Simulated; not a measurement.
# Simulated STM of Pd(531), part 2 of 2

Wanted: filled- and empty-state images of Pd(531).

Plane-wave DFT, PBEsol, built-in PAW (the session's first sound run).

So far, work function, upper face (eV): step 2 (relaxing the slab) 4.84; step 3 (band densities for the images) 4.85.

### 4. The same run with other settings

A run with a changed input: it repeats the earlier run that gave the images with kpoints.mp_grid.grid from [14, 14, 1] to [3, 3, 1]; its output block differs too.

File input.yaml:

```yaml
crystal:
  lattice:
    - [4.76425755, 0.0, 0.0]
    - [-0.79404292, 4.6976213, 0.0]
    - [0.0, 0.0, 23.5753001018]
  atoms:
    - { symbol: Pd, position: [0.77142857, 0.62857143, 0.360546842] }
    - { symbol: Pd, position: [0.02857143, 0.17142857, 0.3884374736] }
    - { symbol: Pd, position: [0.28571429, 0.71428571, 0.4163281052] }
    - { symbol: Pd, position: [0.5409076212, 0.2528259008, 0.4396676819] }
    - { symbol: Pd, position: [0.794373814, 0.7953506652, 0.4702015457] }
    - { symbol: Pd, position: [0.0502765994, 0.3394280831, 0.4978167494] }
    - { symbol: Pd, position: [0.3100735284, 0.8903486227, 0.5240756813] }
    - { symbol: Pd, position: [0.5656827656, 0.4370803138, 0.5542886039] }
    - { symbol: Pd, position: [0.8149276914, 0.9716692218, 0.5825515307] }
    - { symbol: Pd, position: [0.0770406723, 0.51559821, 0.606226233] }
    - { symbol: Pd, position: [0.3265881088, 0.0545609663, 0.6300550089] }
kpoints:
  mp_grid: { grid: [3, 3, 1] }
hamiltonian:
  xc: pbesol
scf:
  occupations: { method: fermi_dirac, width: 0.05 }
  convergence: { dr2_threshold: 1.0e-09 }
  n_extra_bands: 23
efield:
  axis: 3
  dipole_correction: true
  ramp_position: 0.97
  ramp_width: 0.06
output:
  band_densities: [{ e_range: [-1.0, 0] }, { e_range: [0, 1.0] }]
  write_potential: true
  write_density: true
  volumetric_format: npy
```

Command:

```
$ dft run input.yaml --threads 4 --pin off --max-ram 6144MiB --backend cpu --events-out ev --progress --plain --runs-dir out
```

It took 14 s on 4 threads of Arm Neoverse V2, shared host; peak memory 1.4 GiB.

```csv
quantity,this run,earlier run,difference
"work function, upper face (eV)",4.857,4.850,0.0067
"work function, lower face (eV)",4.775,4.772,0.0030
dipole along the normal (e·Å),-0.01010,-0.009637,-4.6e-4
decay constant at -1 V (Å⁻¹),1.289,1.296,-0.0065
"corrugation at -1 V, setpoint from 3.5 Å (Å)",0.5760,0.5656,0.010
decay constant at +1 V (Å⁻¹),1.103,1.112,-0.0092
"corrugation at +1 V, setpoint from 3.5 Å (Å)",0.5361,0.5144,0.022
```

What moves beyond 0.01 in its unit (for the dipole 0.5 % and 5e-5 e·Å, for corrugations under 0.1 Å a tenth of their size): dipole along the normal (-0.000462 e·Å), corrugation at +1 V, setpoint from 3.5 Å (+0.0218 Å) and corrugation at -1 V, setpoint from 3.5 Å (+0.0104 Å).

The change shows in the results, which are not taken further.

### 5. A changed input

Another changed input: it repeats the earlier run that gave the images with scf.occupations.method from fermi_dirac to gaussian and scf.occupations.width from 0.05 to 0.15; its output block differs too.

Edit input.yaml of step 4 so:

```diff
@@ -18,3 +18,3 @@
 kpoints:
-  mp_grid: { grid: [3, 3, 1] }
+  mp_grid: { grid: [14, 14, 1] }
 hamiltonian:
@@ -22,3 +22,3 @@
 scf:
-  occupations: { method: fermi_dirac, width: 0.05 }
+  occupations: { method: gaussian, width: 0.15 }
   convergence: { dr2_threshold: 1.0e-09 }
```

Run time: 4.6 min. Hardware: 4 threads; peak memory 6 GiB; 18 min of CPU time.

This step gave:

- energy at zero smearing: -75967.3053 eV
- work function, upper face: 4.847 eV
- work function, lower face: 4.769 eV
- dipole along the normal: -0.009668 e·Å
- step between the vacuum levels: 0.07817 eV

Tip height over the top atom over a1 and a2. Constant current at the density 3.053e-05 e/Å^3, sample bias -1 V.

Values in Å, 16 rows by 16 columns:
```
3.52 3.59 3.65 3.70 3.72 3.73 3.71 3.68 3.63 3.56 3.48 3.40 3.34 3.33 3.36 3.43
3.50 3.58 3.63 3.67 3.69 3.69 3.68 3.64 3.59 3.52 3.44 3.36 3.31 3.30 3.35 3.42
3.48 3.55 3.60 3.64 3.65 3.65 3.63 3.59 3.53 3.46 3.38 3.31 3.27 3.27 3.33 3.40
3.46 3.52 3.57 3.60 3.61 3.60 3.57 3.52 3.46 3.39 3.31 3.25 3.23 3.25 3.31 3.39
3.44 3.49 3.53 3.56 3.56 3.54 3.51 3.46 3.39 3.32 3.25 3.20 3.20 3.24 3.30 3.37
3.42 3.47 3.50 3.52 3.52 3.50 3.46 3.40 3.34 3.27 3.21 3.18 3.19 3.23 3.30 3.37
3.42 3.46 3.48 3.50 3.49 3.47 3.43 3.38 3.31 3.25 3.20 3.18 3.19 3.24 3.30 3.36
3.41 3.45 3.48 3.49 3.48 3.46 3.43 3.38 3.33 3.27 3.23 3.20 3.21 3.25 3.31 3.36
3.42 3.46 3.48 3.50 3.50 3.49 3.46 3.43 3.38 3.33 3.28 3.25 3.24 3.27 3.32 3.37
3.42 3.47 3.50 3.53 3.54 3.53 3.52 3.49 3.44 3.39 3.34 3.30 3.28 3.29 3.32 3.37
3.43 3.49 3.53 3.56 3.58 3.59 3.58 3.55 3.51 3.46 3.40 3.35 3.31 3.31 3.33 3.38
3.45 3.51 3.57 3.61 3.63 3.64 3.63 3.61 3.57 3.51 3.45 3.39 3.34 3.32 3.34 3.39
3.47 3.54 3.60 3.65 3.67 3.69 3.68 3.65 3.61 3.56 3.49 3.42 3.36 3.34 3.35 3.40
3.50 3.57 3.63 3.68 3.71 3.72 3.71 3.69 3.64 3.58 3.51 3.44 3.38 3.35 3.36 3.42
3.51 3.59 3.65 3.70 3.73 3.74 3.73 3.70 3.65 3.59 3.52 3.44 3.38 3.35 3.37 3.43
3.52 3.60 3.66 3.70 3.73 3.74 3.73 3.70 3.65 3.59 3.51 3.43 3.37 3.34 3.37 3.44
```
Columns: a1 from 0 to 0.938; rows upwards: a2 from 0 to 0.938.

Tip height over the top atom over a1 and a2. Constant current at the density 7.286e-05 e/Å^3, sample bias +1 V.

Ten even steps from '0' (3.22 Å) to '9' (3.73 Å):
```
6788998876432234
5678888765322234
5667777653211123
4566665532100123
3455554421000012
3445544321000012
3344444321000012
3344444332100112
3445555443211122
3456666654322223
4567777765432223
5677888876543334
5678999887543334
6789999987644344
6789999987543345
6789999876543335
```
Columns: a1 from 0 to 0.938; rows upwards: a2 from 0 to 0.938.

```csv
quantity,this run,earlier run,difference
"work function, upper face (eV)",4.847,4.850,-0.0033
"work function, lower face (eV)",4.769,4.772,-0.0036
dipole along the normal (e·Å),-0.009668,-0.009637,-3.1e-5
decay constant at -1 V (Å⁻¹),1.296,1.296,-2.9e-6
"corrugation at -1 V, setpoint from 3.5 Å (Å)",0.5673,0.5656,0.0017
decay constant at +1 V (Å⁻¹),1.112,1.112,-2.0e-4
"corrugation at +1 V, setpoint from 3.5 Å (Å)",0.5133,0.5144,-0.0010
```

Nothing in the table moves by 0.01 in its unit (for the dipole 0.5 % and 5e-5 e·Å).

### 6. Summary of results

| Property | Result |
| --- | --- |
| work function | 4.85 eV |
| filled states, sample bias -0.3 V, setpoint the mean density at 3.5 Å | corrugation 0.73 Å, highest over Pd |
| filled states, sample bias -1 V, setpoint the mean density at 3.5 Å | corrugation 0.57 Å, highest over Pd |
| filled states, sample bias -2 V, setpoint the mean density at 3.5 Å | corrugation 0.51 Å, highest over Pd |
| empty states, sample bias +0.3 V, setpoint the mean density at 3.5 Å | corrugation 0.50 Å, highest over Pd |
| empty states, sample bias +1 V, setpoint the mean density at 3.5 Å | corrugation 0.51 Å, highest over Pd |
| empty states, sample bias +2 V, setpoint the mean density at 3.5 Å | corrugation 0.46 Å, highest over Pd |

In words: The bright spots lie over Pd in the filled states and over Pd in the empty states, with corrugations from 0.46 to 0.73 Å. Between 3 and 5 Å the density falls as exp(−2κz) with κ from 1.02 to 1.32 Å⁻¹, so the current drops by a factor of 7.7 to 14 per ångström. On this stepped face the corrugation is mostly the profile of the step. The Tersoff-Hamann model takes an s-wave tip and leaves out forces between tip and sample. The in-plane cell was held at the value typed in, not relaxed. Spin-orbit coupling is left out, which matters for the bands of elements this heavy.

[Logs are printed without paths, hosts, clocks, repeated set-up lines and the standing remarks that a program may print on its own settings, such as how far it seeks lower states.]

[Hosts, paths, dates, database ids (printed as entryN), source tags and the programs' standing remarks are cut or masked in the printed files.]
